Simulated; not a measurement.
# linear Ca chain under tension and compression, part 3 of 3

Wanted: energy, moment and open channels of the linear Ca chain from 12 % compression to 30 % stretch.

DFT RPBE, plane waves, PAW; relaxation of a chain's period (the session's first sound run).

So far, conductance of the lead as this run defines it (G₀): step 3 (At a set period, period over the relaxed period 0.88 …) 1.23; step 7 (period over the relaxed period 1.04, k-mesh 1×1×19) 0.0311; step 8 (period over the relaxed period 1.08, k-mesh 1×1×19) 0.00328; step 9 (period over the relaxed period 1.13, k-mesh 1×1×18) 1.8e-4; step 10 (period over the relaxed period 1.2, k-mesh 1×1×17) 3.1e-6.

## 11. The chain at a fixed length, period over the relaxed period 1.3, k-mesh 1×1×16

Level of this step: DFT RPBE, plane waves, PAW; channels and complex bands of a perfect chain.

The period is set to 1.3 times the relaxed one: longer bonds narrow the bands.

The cell differs from the one that the last finished run ended in (c 4.911 → 5.320 Å).

input.yaml

```yaml
crystal:
  lattice:
    - [7.5, 0.0, 0.0]
    - [0.0, 7.5, 0.0]
    - [0.0, 0.0, 5.3200791488]
  atoms:
    - { symbol: Ca, position: [0.5, 0.5, 0.0], spin: 0.5 }
magnetization:
  spin_polarized: true
kpoints:
  mp_grid: { grid: [1, 1, 16] }
scf:
  occupations: { method: fermi_dirac, width: 0.05 }
hamiltonian:
  xc: rpbe
output:
  transmission:
    e_range: [-2, 2]
    de: 0.035
    kmesh: [1, 1]
    reduced_basis: true
    leads: [[0, 0]]
  stress: true
```

The run is started by

```sh
$ dft run input.yaml --threads 4 --pin off --max-ram 8192MiB --backend cpu --events-out ev --progress --plain --runs-dir out
```

Numbers of over 12 decimals in the logs are rounded to 6 here.

The log of the run:

```text
[...]
Crystal: 1 atoms, lattice volume = 299.254 Å³
Basis set: ecut = 420 eV, 5913 PW (Γ)
Bands: 10, of which v1, the nominal top of the filled ones, is band 5 counted from 1 (4 counted from 0)
Symmetry: 16 space group operations
[...]
k-points: 9 of 16
[...]
Starting moments: Σ|m| = 0.5 μB on 1 of 1 site
[...]
--- Transmission ---
  basis      : 497 plane waves across, 7 finite elements along
  points     : 1, standing for a mesh of 1 x 1
[...]
crystal 0  : Ca1, at the sites [0, 0], period 5.3201 Å: whole cells are its period
[...]
filled         : 0.0 meV over the level at which it is neutral
    channels       : 0.000000e0 up, 0.000000e0 down
[...]
slowest decay  : 0.1237 /Å at (0.0000, 0.0000)
[key lines of the parts left out:]
SCF converged after 13 iterations
Magnetization: -0.0000 μB (5.0000 up, 5.0000 down)
Free energy (F): -1819.851877 eV
Fermi energy:    -1.579776 eV
P = ⅓ Tr σ = -0.4140 GPa (-4.140 kbar)
```

Run time: 65 s. Hardware: 4 threads of Arm Neoverse V2, shared host; peak memory 0.47 GiB; 3.7 min of CPU time.

The open channels of the lead by energy, zero at the Fermi level:

```
energy (eV)  spin up  spin down
      -2.00        0          0
      -1.90        0          0
      -1.79        0          0
      -1.69        0          0
      -1.58        0          0
      -1.48        0          0
      -1.37        1          1
      -1.23        1          1
      -1.12        1          1
      -1.02        1          1
      -0.92        1          1
      -0.81        1          1
      -0.70        1          1
      -0.60        1          1
      -0.49        1          1
      -0.39        0          0
      -0.28        0          0
      -0.18        0          0
      -0.07        0          0
      -0.01        0          0
       0.07        0          0
       0.17        0          0
       0.28        0          0
       0.38        0          0
       0.48        0          0
       0.59        1          1
       0.69        0          0
       0.80        3          3
       0.91        3          3
       1.01        2          2
       1.11        0          0
       1.22        0          0
       1.36        1          1
       1.47        1          1
       1.57        1          1
       1.68        3          3
       1.78        3          3
       1.89        3          3
       1.99        3          3
```

At the computed energy nearest the Fermi level there are 0 spin-up and 0 spin-down channels, and the thermal average gives 1.1e-8 G₀. The change of length costs 0.144 eV a cell and leaves no moment.

Between step 3 and this run (period over the relaxed period 1.3 and k-mesh 1×1×16) the value for the conductance of the lead as this run defines it moves from 1.23 G₀ to 1.1e-8 G₀ (-100 %).

## 12. The series together

Times are for 4 threads of Arm Neoverse V2, shared host. The series side by side:

```
no.  period over the relaxed period  conductance of the lead as this run defines it (G₀)  absolute moment (μB)  energy at zero smearing less the lowest (eV)  time  memory (GiB)
  1                            0.88                                                1.233                0.1700                                        0.1205  34 s          0.48
  2                            0.92                                                1.014                     0                                       0.05099  29 s          0.44
  3                            0.96                                              0.05889                0.2145                                       0.01280  67 s           0.5
  4                               1                                              0.01404                0.3068                                             0  76 s           0.5
  5                            1.04                                              0.03106                     0                                      0.005467  67 s          0.52
  6                            1.08                                             0.003284                     0                                       0.02164  58 s          0.49
  7                            1.13                                              1.81e-4                     0                                       0.04964  55 s          0.47
  8                             1.2                                              3.08e-6                     0                                       0.09188  68 s          0.48
  9                             1.3                                              1.11e-8                     0                                        0.1441  65 s          0.47
```

## 13. What came out

* relaxed cell length: 4.092 Å
* conductance at period × 0.88: 1.23 G₀
* conductance at period × 1.0: 0.0140 G₀
* conductance at period × 1.13: 1.8e-4 G₀
* conductance at period × 1.3: 1.1e-8 G₀
* absolute moment at period × 0.88: 0.170 μB
* absolute moment at period × 1.0: 0.307 μB
* absolute moment at period × 1.3: 0 μB

In words: The conductance goes from 1.23 G₀ at the shortest period to 1.1e-8 G₀ at the longest, while the magnetic state changes too. Transport is coherent and elastic here: the atoms are frozen, so scattering by vibrations plays no part. No search over magnetic orders was made; another may lie lower. The box is narrow for bonds this long, so the chain feels its sideways images. One term of the program's error estimate for a conductance, of a junction or of the perfect wire, reaches 23 % in this session. For the perfect chain only parallel moments were started; its antiparallel and spiral orders were not tested. Conductances of a perfect chain off the multiples of half a G0 come from band edges within the thermal window; the square box also splits pairs of bands that an isolated chain keeps degenerate, which moves such edges. The lead's cell of one atom keeps the chain straight and evenly spaced; a zigzag or dimerised form may lie lower.

[Logs are printed without paths, hosts, clocks, repeated set-up lines and the standing remarks that a program may print on its own settings, such as how far it seeks lower states.]

[Hosts, paths, dates, database ids (printed as entryN), source tags and the programs' standing remarks are cut or masked in the printed files.]
